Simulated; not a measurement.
**Ru(0001) with 2 layers of random Ru-Re, 2x2: scattering by chemical disorder**

How strongly does chemical disorder scatter in Ru(0001) with 2 layers of random Ru-Re, 2x2?

Method: plane-wave DFT, PBE, PAW files; ballistic transport by layer matching (Landauer), zero bias; PAW set soft_1.

**1. The starting structure**

The cell holds 48 atoms: 46 Ru and 2 Re. Its edges and angles: a = 5.412 Å, b = 5.412 Å, c = 25.691 Å, α = 90.0°, β = 90.0°, γ = 120.0°. It derives from Ru. Regions: lead, 40 atoms (40 Ru); scattering region, 8 atoms (6 Ru and 2 Re). The structure is stacked along c, and the current runs across the ab planes.

**2. With 2 alloy layers**

In 2 layers a share of 0.25 of the sites is given to Re at random. The layers about the cell's end stay perfect and serve as the lead. Energies from -0.05 to 0.05 eV in steps of 0.05 eV are too few for the program's thermal sum, so it prints no conductance; for a metal the transmission near the Fermi level serves, at a fraction of the cost.

Contents of input.yaml:

```yaml
crystal:
  lattice:
    - [5.4116, 0.0, 0.0]
    - [-2.7058, 4.6865830751, 0.0]
    - [0.0, 0.0, 25.6914]
  atoms:
    - { symbol: Ru, position: [0.1666666667, 0.3333333333, 0.0416666667] }
    - { symbol: Ru, position: [0.1666666667, 0.8333333333, 0.0416666667] }
    - { symbol: Ru, position: [0.6666666667, 0.3333333333, 0.0416666667] }
    - { symbol: Ru, position: [0.6666666667, 0.8333333333, 0.0416666667] }
    - { symbol: Ru, position: [0.3333333333, 0.1666666667, 0.125] }
    - { symbol: Ru, position: [0.3333333333, 0.6666666667, 0.125] }
    - { symbol: Ru, position: [0.8333333333, 0.1666666667, 0.125] }
    - { symbol: Ru, position: [0.8333333333, 0.6666666667, 0.125] }
    - { symbol: Ru, position: [0.1666666667, 0.3333333333, 0.2083333333] }
    - { symbol: Ru, position: [0.1666666667, 0.8333333333, 0.2083333333] }
    - { symbol: Ru, position: [0.6666666667, 0.3333333333, 0.2083333333] }
    - { symbol: Ru, position: [0.6666666667, 0.8333333333, 0.2083333333] }
    - { symbol: Ru, position: [0.3333333333, 0.1666666667, 0.2916666667] }
    - { symbol: Ru, position: [0.3333333333, 0.6666666667, 0.2916666667] }
    - { symbol: Ru, position: [0.8333333333, 0.1666666667, 0.2916666667] }
    - { symbol: Ru, position: [0.8333333333, 0.6666666667, 0.2916666667] }
    - { symbol: Ru, position: [0.1666666667, 0.3333333333, 0.375] }
    - { symbol: Ru, position: [0.1666666667, 0.8333333333, 0.375] }
    - { symbol: Ru, position: [0.6666666667, 0.3333333333, 0.375] }
    - { symbol: Ru, position: [0.6666666667, 0.8333333333, 0.375] }
    - { symbol: Ru, position: [0.3333333333, 0.1666666667, 0.4583333333] }
    - { symbol: Ru, position: [0.3333333333, 0.6666666667, 0.4583333333] }
    - { symbol: Ru, position: [0.8333333333, 0.1666666667, 0.4583333333] }
    - { symbol: Ru, position: [0.8333333333, 0.6666666667, 0.4583333333] }
    - { symbol: Ru, position: [0.1666666667, 0.3333333333, 0.5416666667] }
    - { symbol: Ru, position: [0.1666666667, 0.8333333333, 0.5416666667] }
    - { symbol: Re, position: [0.6666666667, 0.3333333333, 0.5416666667] }
    - { symbol: Re, position: [0.6666666667, 0.8333333333, 0.5416666667] }
    - { symbol: Ru, position: [0.3333333333, 0.1666666667, 0.625] }
    - { symbol: Ru, position: [0.3333333333, 0.6666666667, 0.625] }
    - { symbol: Ru, position: [0.8333333333, 0.1666666667, 0.625] }
    - { symbol: Ru, position: [0.8333333333, 0.6666666667, 0.625] }
    - { symbol: Ru, position: [0.1666666667, 0.3333333333, 0.7083333333] }
    - { symbol: Ru, position: [0.1666666667, 0.8333333333, 0.7083333333] }
    - { symbol: Ru, position: [0.6666666667, 0.3333333333, 0.7083333333] }
    - { symbol: Ru, position: [0.6666666667, 0.8333333333, 0.7083333333] }
    - { symbol: Ru, position: [0.3333333333, 0.1666666667, 0.7916666667] }
    - { symbol: Ru, position: [0.3333333333, 0.6666666667, 0.7916666667] }
    - { symbol: Ru, position: [0.8333333333, 0.1666666667, 0.7916666667] }
    - { symbol: Ru, position: [0.8333333333, 0.6666666667, 0.7916666667] }
    - { symbol: Ru, position: [0.1666666667, 0.3333333333, 0.875] }
    - { symbol: Ru, position: [0.1666666667, 0.8333333333, 0.875] }
    - { symbol: Ru, position: [0.6666666667, 0.3333333333, 0.875] }
    - { symbol: Ru, position: [0.6666666667, 0.8333333333, 0.875] }
    - { symbol: Ru, position: [0.3333333333, 0.1666666667, 0.9583333333] }
    - { symbol: Ru, position: [0.3333333333, 0.6666666667, 0.9583333333] }
    - { symbol: Ru, position: [0.8333333333, 0.1666666667, 0.9583333333] }
    - { symbol: Ru, position: [0.8333333333, 0.6666666667, 0.9583333333] }
kpoints:
  mp_grid: { grid: [5, 5, 1] }
hamiltonian:
  xc: pbe
  pseudopotentials: { kind: paw, paw: { folder: soft_1 } }
scf:
  occupations: { method: fermi_dirac, width: 0.1 }
output:
  transmission:
    leads: [[0, 8]]
    kmesh: [10, 10]
    e_range: [-0.05, 0.05]
    de: 0.05
  write_potential: true
  write_density: true
  volumetric_format: npy
```

Started as:

```bash
$ dft run input.yaml --threads 4 --pin off --max-ram 15360MiB --backend cpu --events-out ev --progress --plain --runs-dir out
```

Numbers of over 12 decimals in the logs are rounded to 6 here.

The program printed:

```text
Engine: dft, x86_64-unknown-linux-gnu
Pseudopotentials: kind: paw
Pseudopotential: Ru, paw, valence charge 16, recommended cutoff 420 eV (normal), soft_1/Ru.paw
Pseudopotential: Re, paw, valence charge 15, recommended cutoff 420 eV (normal), soft_1/Re.paw
Functional definition: PBE
  parameter kappa = 0.804
  parameter beta = 0.066725
  exchange = pbe_x(kappa = kappa, mu = beta*pi^2/3)
  correlation = pbe_c(beta = beta)
Crystal: 48 atoms, lattice volume = 651.583 Å³
Basis set: ecut = 420 eV, 12691 PW (Γ)
Bands: 460, of which v1, the nominal top of the filled ones, is band 383 counted from 1 (382 counted from 0)
Symmetry: 8 space group operations
Space group: Pmm2 (ITA 25), of the structure as read, at distance tolerance 8.7e-5 Å
k-points: 9 of 25 (time reversal used)
Non-local potential: Ru, projectors of the file, l = 0: 3, l = 1: 2, l = 2: 2, l = 3: 1
Non-local potential: Re, projectors of the file, l = 0: 3, l = 1: 2, l = 2: 2, l = 3: 1
PAW form: soft (Blöchl's): semilocal exchange-correlation on the pseudo side does not see the compensation charge
PAW one-centre angular grid: Ru, 590 points (default); XC on 64 Gauss nodes
PAW one-centre angular grid: Re, 590 points (default); XC on 64 Gauss nodes
Initial density: superposition of atomic densities (chi_scale 0.1, normalization cell, long waves of neutral atoms (reshape's long-wave potential 2.77 eV rms, cloud 2.97 Å wide))
Initial wavefunctions: pseudopotential atomic-orbital guess
Functional: x = pbe(κ = 0.804, μ = 0.219515), c = pbe(β = 0.066725)
SCF iter   1: F=—  HF=-292200.411244 eV  |F-HF|=—  |Δ(HF+E_count)|=         —  Δρ=1.40e-1  dr2=3.34e2  ethr=3.10e-3  ⟨swp⟩=5.0  Hψ=13389  notcnv=0  defer=2
preconditioner: auto → Kerker (q_TF=auto, 2.803 Å⁻¹)  [metal: Δε(μ)=0.005 eV  Ē_g=5.328 eV  σ=0.100 eV  W_gap=0.01  n_scr=268 (ndim 8)  ℏωp=28.4 eV  f_vac=0.000  D(μ)=37.84/eV (n_scr^D=380)]
SCF iter   2: F=—  HF=-292169.733052 eV  |F-HF|=—  |Δ(HF+E_count)|=    3.07e1  Δρ=6.76e-2  dr2=1.10e2  ethr=3.10e-3  ⟨swp⟩=2.1  Hψ=7768  notcnv=0  defer=36
SCF iter   3: F=—  HF=-292160.959721 eV  |F-HF|=—  |Δ(HF+E_count)|=    8.77e0  Δρ=1.14e-2  dr2=3.62e0  ethr=3.10e-3  ⟨swp⟩=2.0  Hψ=7097  notcnv=0  defer=28
SCF iter   4: F=—  HF=-292160.880511 eV  |F-HF|=—  |Δ(HF+E_count)|=   7.92e-2  Δρ=2.26e-3  dr2=5.12e-1  ethr=4.72e-4  ⟨swp⟩=2.0  Hψ=5000  notcnv=0  defer=32
SCF iter   5: F=—  HF=-292160.865997 eV  |F-HF|=—  |Δ(HF+E_count)|=   1.45e-2  Δρ=7.69e-4  dr2=7.87e-2  ethr=6.68e-5  ⟨swp⟩=1.0  Hψ=4089  notcnv=0  defer=32
SCF iter   6: F=—  HF=-292160.865074 eV  |F-HF|=—  |Δ(HF+E_count)|=   9.23e-4  Δρ=2.78e-4  dr2=6.23e-4  ethr=1.03e-5  ⟨swp⟩=1.0  Hψ=4165  notcnv=0  defer=32
SCF iter   7: F=—  HF=-292160.864992 eV  |F-HF|=—  |Δ(HF+E_count)|=   8.23e-5  Δρ=7.41e-5  dr2=4.80e-4  ethr=8.13e-8  ⟨swp⟩=2.0  Hψ=5625  notcnv=0  defer=32
SCF iter   8: F=—  HF=-292160.864975 eV  |F-HF|=—  |Δ(HF+E_count)|=   1.67e-5  Δρ=1.61e-5  dr2=1.40e-5  ethr=6.26e-8  ⟨swp⟩=1.0  Hψ=4089  notcnv=0  defer=32
SCF iter   9: F=—  HF=-292160.866357 eV  |F-HF|=—  |Δ(HF+E_count)|=   1.38e-3  Δρ=4.17e-6  dr2=2.32e-6  ethr=1.83e-9  ⟨swp⟩=1.0  Hψ=4099  notcnv=0  defer=33
SCF iter  10: F=-292160.866357 eV  HF=-292160.866357 eV  |F-HF|=8.43e-8  |Δ(HF+E_count)|=   6.46e-9  Δρ=1.06e-6  dr2=8.70e-8  ethr=1.31e-11  ⟨swp⟩=7.7  Hψ=10471  notcnv=0
SCF 1 converged in 10 iterations: F = -292160.866357 eV  dr2 = 8.70e-8
  greatest PAW one-centre occupation: 1.000 electrons in one spin orbital (limit 2), on the Re atom at site 27 (counted from 0), in its partial waves of l = 0
transmission: 152 of 1488 steps passed
transmission: 299 of 1488 steps passed
[...]
transmission: 1488 of 1488 steps passed
SCF converged after 10 iterations
Free energy (F): -292160.866357 eV
Harris-Foulkes:  -292160.866357 eV  (|F-HF|=8.43e-8)
Internal energy: -292159.378813 eV  (E = F + TS)
E sigma→0 (E₀):  -292160.122585 eV
Entropy (-TS):   -1.487544 eV (-30.991 meV/atom)
Fermi energy:    23.470456 eV
--- Per-component energies (eV) ---
  E_band       = -2651.545676
  E_kinetic    = 22234.747253
  E_local      = -59884.155003  (includes V_loc(G=0)·N_el)
  E_nonlocal   = 19133.334364
  E_hartree    = 19904.516743
  E_xc         = -8543.871949
  E_vxc        = -10484.004410  (∫ρ·V_xc dr)
  E_paw        = -178478.461254  (= ΣΔE_a)
  E_vpaw       = -13460.530742  (= ΣTr[D̂ρ^β])
  E_aug_tail   = 0.028854  (compensation charges beyond the density's cutoff)
  E_ewald      = -106525.517820
  E_smearing   = -1.487544  (= −TS)
  E_closure    = -0.000000  (closes the sum)
  Σ components = -292160.866357   (vs F -292160.866357, Δ=0.00e0)
--- Band table (eV; the first three rows and the last of 9) ---
  k-point 0: bands = [... 379 lower, 24.0412, 24.0949, 24.0967, 24.5144, 24.5310, 24.5470, 24.5538, 24.6498, ... 73 higher]
  k-point 1: bands = [... 379 lower, 23.6574, 23.6708, 23.6733, 23.6847, 24.0017, 24.0472, 24.1324, 24.1596, ... 73 higher]
  k-point 2: bands = [... 379 lower, 23.1534, 23.1580, 23.2012, 23.2436, 23.2462, 23.3197, 23.3757, 23.5159, ... 73 higher]
  k-point 8: bands = [... 379 lower, 23.0120, 23.0376, 23.1626, 23.1762, 23.2778, 23.2857, 23.2878, 23.3581, ... 73 higher]
--- Transmission ---
  basis      : 223 plane waves across, 48 finite elements along
  points     : 31, standing for a mesh of 10 x 10
  energies   : 3 from -0.050000 to 0.050000 eV about the Fermi level, 0.050000 eV apart; the leads are filled to 0.000000 eV, and channels, transmission and decay are at 0.000000 eV
  crystal 0  : Ru8, at the sites [0, 8], period 4.2819 Å, over 23.55 Å; its Hamiltonian steps by up to 6.3 meV
    offset         : up to 0.0000 Å between an atom of the period and one for which it stands
    channels       : 5.160000e0 a spin
    conductance    : none, the energies end too early or step too widely for 300 K: set another output.transmission.e_range or a lower de, or, where they end at an eighth of basis.ecutwfc, a higher one
  junction   : crystal 0 to crystal 0, 1.44 to 22.85 Å
    transmission   : 4.626916e0 a spin
    conductance    : none, the energies end too early or step too widely for 300 K: set another output.transmission.e_range or a lower de, or, where they end at an eighth of basis.ecutwfc, a higher one
```

It took 3.4 min on 4 threads of Intel Xeon 6975P-C (Granite Rapids), shared host; peak memory 6 GiB; 12 min of CPU time.

Numbers from this step:

```
free energy                                    : -292160.8664 eV
energy at zero smearing                        : -292160.1226 eV
Fermi energy                                   : 23.47 eV
cell area                                      : 25.36 Å²
transmission per spin nearest the Fermi level  : 4.627
open channels per spin nearest the Fermi level : 5.16
step of the lead's potential                   : 6.3 meV
```

Per spin. Transmission, zone mean against energy, zero at the Fermi level:

```tsv
energy (eV)	transmission, zone mean
-0.0500	4.65
0.0000	4.63
0.0500	4.78
```

Per spin. Open channels, zone mean, lead against energy, zero at the Fermi level:

```tsv
energy (eV)	open channels, zone mean, lead
-0.0500	5.16
0.0000	5.16
0.0500	5.64
```

Transmission over k1 and k2. At 0.0000 eV from the Fermi level.

Ten even steps from '0' (1.8) to '9' (11.3):
```
1232321000
0232232000
0225752200
1236996321
2235999532
1123699632
0002257522
0000232232
1000123232
3000030000
```
Columns: k1 (b1) from -0.5 to 0.4; rows upwards: k2 (b2) from -0.5 to 0.4.

Open channels over k1 and k2. At 0.0000 eV from the Fermi level.

Ten even steps from '_' (2.0) to '@' (12.0):
```
::::------::::..__..
..------------..____
..----++##++----....
::----##@@@@##----::
==::--++@@@@@@++--::
::::----##@@@@##----
......----++##++----
..____..------------
::..__..::::------::
==::....::==::....::
```
Columns: k1 (b1) from -0.5 to 0.4; rows upwards: k2 (b2) from -0.5 to 0.4.

Over the solved energies the transmission per spin lies between 4.63 and 4.78, out of 5.32 channels of the lead on average (up to 5.64).

**3. With 6 alloy layers**

In 6 layers a share of 0.25 of the sites is given to Re at random. A fresh draw is used; the growth of the resistance with length is what counts.

System of this step: Ru(0001) with 6 layers of random Ru-Re, 2x2. The cell holds 64 atoms: 58 Ru and 6 Re. Its edges and angles: a = 5.412 Å, b = 5.412 Å, c = 34.255 Å, α = 90.0°, β = 90.0°, γ = 120.0°. It derives from Ru. Regions: lead, 40 atoms (40 Ru); scattering region, 24 atoms (18 Ru and 6 Re). The structure is stacked along c, and the current runs across the ab planes.

Contents of input.yaml:

```yaml
crystal:
  lattice:
    - [5.4116, 0.0, 0.0]
    - [-2.7058, 4.6865830751, 0.0]
    - [0.0, 0.0, 34.2552]
  atoms:
    - { symbol: Ru, position: [0.1666666667, 0.3333333333, 0.03125] }
    - { symbol: Ru, position: [0.1666666667, 0.8333333333, 0.03125] }
    - { symbol: Ru, position: [0.6666666667, 0.3333333333, 0.03125] }
    - { symbol: Ru, position: [0.6666666667, 0.8333333333, 0.03125] }
    - { symbol: Ru, position: [0.3333333333, 0.1666666667, 0.09375] }
    - { symbol: Ru, position: [0.3333333333, 0.6666666667, 0.09375] }
    - { symbol: Ru, position: [0.8333333333, 0.1666666667, 0.09375] }
    - { symbol: Ru, position: [0.8333333333, 0.6666666667, 0.09375] }
    - { symbol: Ru, position: [0.1666666667, 0.3333333333, 0.15625] }
    - { symbol: Ru, position: [0.1666666667, 0.8333333333, 0.15625] }
    - { symbol: Ru, position: [0.6666666667, 0.3333333333, 0.15625] }
    - { symbol: Ru, position: [0.6666666667, 0.8333333333, 0.15625] }
    - { symbol: Ru, position: [0.3333333333, 0.1666666667, 0.21875] }
    - { symbol: Ru, position: [0.3333333333, 0.6666666667, 0.21875] }
    - { symbol: Ru, position: [0.8333333333, 0.1666666667, 0.21875] }
    - { symbol: Ru, position: [0.8333333333, 0.6666666667, 0.21875] }
    - { symbol: Ru, position: [0.1666666667, 0.3333333333, 0.28125] }
    - { symbol: Ru, position: [0.1666666667, 0.8333333333, 0.28125] }
    - { symbol: Ru, position: [0.6666666667, 0.3333333333, 0.28125] }
    - { symbol: Ru, position: [0.6666666667, 0.8333333333, 0.28125] }
    - { symbol: Ru, position: [0.3333333333, 0.1666666667, 0.34375] }
    - { symbol: Re, position: [0.3333333333, 0.6666666667, 0.34375] }
    - { symbol: Ru, position: [0.8333333333, 0.1666666667, 0.34375] }
    - { symbol: Ru, position: [0.8333333333, 0.6666666667, 0.34375] }
    - { symbol: Ru, position: [0.1666666667, 0.3333333333, 0.40625] }
    - { symbol: Ru, position: [0.1666666667, 0.8333333333, 0.40625] }
    - { symbol: Ru, position: [0.6666666667, 0.3333333333, 0.40625] }
    - { symbol: Ru, position: [0.6666666667, 0.8333333333, 0.40625] }
    - { symbol: Re, position: [0.3333333333, 0.1666666667, 0.46875] }
    - { symbol: Ru, position: [0.3333333333, 0.6666666667, 0.46875] }
    - { symbol: Ru, position: [0.8333333333, 0.1666666667, 0.46875] }
    - { symbol: Ru, position: [0.8333333333, 0.6666666667, 0.46875] }
    - { symbol: Re, position: [0.1666666667, 0.3333333333, 0.53125] }
    - { symbol: Re, position: [0.1666666667, 0.8333333333, 0.53125] }
    - { symbol: Ru, position: [0.6666666667, 0.3333333333, 0.53125] }
    - { symbol: Re, position: [0.6666666667, 0.8333333333, 0.53125] }
    - { symbol: Re, position: [0.3333333333, 0.1666666667, 0.59375] }
    - { symbol: Ru, position: [0.3333333333, 0.6666666667, 0.59375] }
    - { symbol: Ru, position: [0.8333333333, 0.1666666667, 0.59375] }
    - { symbol: Ru, position: [0.8333333333, 0.6666666667, 0.59375] }
    - { symbol: Ru, position: [0.1666666667, 0.3333333333, 0.65625] }
    - { symbol: Ru, position: [0.1666666667, 0.8333333333, 0.65625] }
    - { symbol: Ru, position: [0.6666666667, 0.3333333333, 0.65625] }
    - { symbol: Ru, position: [0.6666666667, 0.8333333333, 0.65625] }
    - { symbol: Ru, position: [0.3333333333, 0.1666666667, 0.71875] }
    - { symbol: Ru, position: [0.3333333333, 0.6666666667, 0.71875] }
    - { symbol: Ru, position: [0.8333333333, 0.1666666667, 0.71875] }
    - { symbol: Ru, position: [0.8333333333, 0.6666666667, 0.71875] }
    - { symbol: Ru, position: [0.1666666667, 0.3333333333, 0.78125] }
    - { symbol: Ru, position: [0.1666666667, 0.8333333333, 0.78125] }
    - { symbol: Ru, position: [0.6666666667, 0.3333333333, 0.78125] }
    - { symbol: Ru, position: [0.6666666667, 0.8333333333, 0.78125] }
    - { symbol: Ru, position: [0.3333333333, 0.1666666667, 0.84375] }
    - { symbol: Ru, position: [0.3333333333, 0.6666666667, 0.84375] }
    - { symbol: Ru, position: [0.8333333333, 0.1666666667, 0.84375] }
    - { symbol: Ru, position: [0.8333333333, 0.6666666667, 0.84375] }
    - { symbol: Ru, position: [0.1666666667, 0.3333333333, 0.90625] }
    - { symbol: Ru, position: [0.1666666667, 0.8333333333, 0.90625] }
    - { symbol: Ru, position: [0.6666666667, 0.3333333333, 0.90625] }
    - { symbol: Ru, position: [0.6666666667, 0.8333333333, 0.90625] }
    - { symbol: Ru, position: [0.3333333333, 0.1666666667, 0.96875] }
    - { symbol: Ru, position: [0.3333333333, 0.6666666667, 0.96875] }
    - { symbol: Ru, position: [0.8333333333, 0.1666666667, 0.96875] }
    - { symbol: Ru, position: [0.8333333333, 0.6666666667, 0.96875] }
kpoints:
  mp_grid: { grid: [5, 5, 1] }
hamiltonian:
  xc: pbe
  pseudopotentials: { kind: paw, paw: { folder: soft_1 } }
scf:
  occupations: { method: fermi_dirac, width: 0.1 }
output:
  transmission:
    leads: [[0, 8]]
    kmesh: [10, 10]
    e_range: [-0.05, 0.05]
    de: 0.05
  write_potential: true
  write_density: true
  volumetric_format: npy
```

The program printed:

```text
[...]
Crystal: 64 atoms, lattice volume = 868.777 Å³
Basis set: ecut = 420 eV, 16909 PW (Γ)
Bands: 611, of which v1, the nominal top of the filled ones, is band 509 counted from 1 (508 counted from 0)
Symmetry: 2 space group operations
[...]
k-points: 9 of 25 (time reversal used)
[...]
SCF iter   1: F=—  HF=-406249.235048 eV  |F-HF|=—  |Δ(HF+E_count)|=         —  Δρ=1.56e-1  dr2=1.17e3  ethr=3.10e-3  ⟨swp⟩=5.0  Hψ=17751  notcnv=0  defer=6
[...]
SCF iter  11: F=-406183.577867 eV  HF=-406183.577867 eV  |F-HF|=2.90e-8  |Δ(HF+E_count)|=   5.82e-9  Δρ=3.84e-7  dr2=2.94e-8  ethr=9.82e-12  ⟨swp⟩=8.0  Hψ=12162  notcnv=0
SCF 1 converged in 11 iterations: F = -406183.577867 eV  dr2 = 2.94e-8
[...]
transmission: 197 of 1953 steps passed
transmission: 392 of 1953 steps passed
[...]
transmission: 1953 of 1953 steps passed
SCF converged after 11 iterations
Free energy (F): -406183.577867 eV
[...]
Internal energy: -406181.722927 eV  (E = F + TS)
E sigma→0 (E₀):  -406182.650397 eV
Entropy (-TS):   -1.854941 eV (-28.983 meV/atom)
Fermi energy:    23.659732 eV
[...]
--- Band table (eV; the first three rows and the last of 9) ---
  k-point 0: bands = [... 505 lower, 24.4535, 24.4557, 24.4725, 24.4935, 24.5130, 24.5133, 24.5693, 24.5741, ... 98 higher]
  k-point 1: bands = [... 505 lower, 23.8488, 23.8558, 23.8762, 23.9150, 24.1951, 24.2228, 24.2384, 24.2490, ... 98 higher]
  k-point 2: bands = [... 505 lower, 23.4100, 23.4151, 23.4268, 23.4321, 23.4492, 23.5029, 23.5877, 23.6253, ... 98 higher]
  k-point 8: bands = [... 505 lower, 23.2046, 23.2541, 23.3514, 23.3824, 23.4156, 23.4636, 23.5111, 23.5741, ... 98 higher]
--- Transmission ---
  basis      : 223 plane waves across, 63 finite elements along
  points     : 31, standing for a mesh of 10 x 10
[...]
channels       : 5.280000e0 a spin
[...]
junction   : crystal 0 to crystal 0, -0.70 to 29.28 Å
    transmission   : 4.051280e0 a spin
[...]
```

Run time: 5.4 min. Hardware: 4 threads; peak memory 9.1 GiB; 19 min of CPU time.

This step gave:

| Quantity | Value |
| --- | --- |
| free energy | -406183.5779 eV |
| energy at zero smearing | -406182.6504 eV |
| Fermi energy | 23.66 eV |
| transmission per spin nearest the Fermi level | 4.051 |
| open channels per spin nearest the Fermi level | 5.28 |
| step of the lead's potential | 4.5 meV |

Per spin. The transmission, zone mean by energy, zero at the Fermi level:

```tsv
energy (eV)	transmission, zone mean
-0.0500	4.03
0.0000	4.05
0.0500	4.12
```

Over the solved energies the transmission per spin lies between 4.03 and 4.12, out of 5.5 channels of the lead on average (up to 6.06).

[end of part 1 of 2]

[Logs are printed without paths, hosts, clocks, repeated set-up lines and the standing remarks that a program may print on its own settings, such as how far it seeks lower states.]

[Hosts, paths, dates, database ids (printed as entryN), source tags and the programs' standing remarks are cut or masked in the printed files.]
